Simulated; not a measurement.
Computed results, one entry a study.

### Work function of Nb(111): what the settings cost and change

The cell holds 11 atoms: 11 Nb. Its edges and angles: a = 4.667 Å, b = 4.667 Å, c = 27.526 Å, α = 90.0°, β = 90.0°, γ = 60.0°. Vacuum lies along c.

| Property | Result |
| --- | --- |
| method | plane-wave DFT, PBE, built-in PAW (and 8 further levels or steps) |
| program | unnamed code |
| settings of one run | metal Nb, face 111, setting PBE, built-in PAW (420 eV) |
| cost | 10 runs, 45 min in all on 4 threads of Arm Neoverse N1, shared host (the runs of this entry) |
| notes | The program’s warnings: xc potential rough in thin density. The ladder’s slabs use the tabulated experimental lattice constant (two decimals; a low-temperature value for the alkali metals). |
| work function, PBE, built-in PAW (420 eV) | 3.412 eV |
| work function, LDA, built-in PAW (420 eV) | 3.690 eV |
| work function, RPBE, built-in PAW (420 eV) | 3.262 eV |
| work function, r2SCAN, built-in PAW (500 eV) | 3.364 eV |
| work function, PBE, all layers relaxed | 3.780 eV |
| work function, PBE with spin-orbit coupling (420 eV) | 3.413 eV |

PBE on the default files gives 3.41 eV, and the settings tried spread the value from 3.26 to 3.78 eV. At one geometry LDA lies 0.28 eV above PBE.

[Hosts, paths, dates, database ids (printed as entryN), source tags and the programs' standing remarks are cut or masked in the printed files.]

[Maps of the electrostatic potential energy from the program leave out the sawtooth potential of an applied field or a dipole correction, so their vacuum need not be flat; planar profiles and work functions include it.]
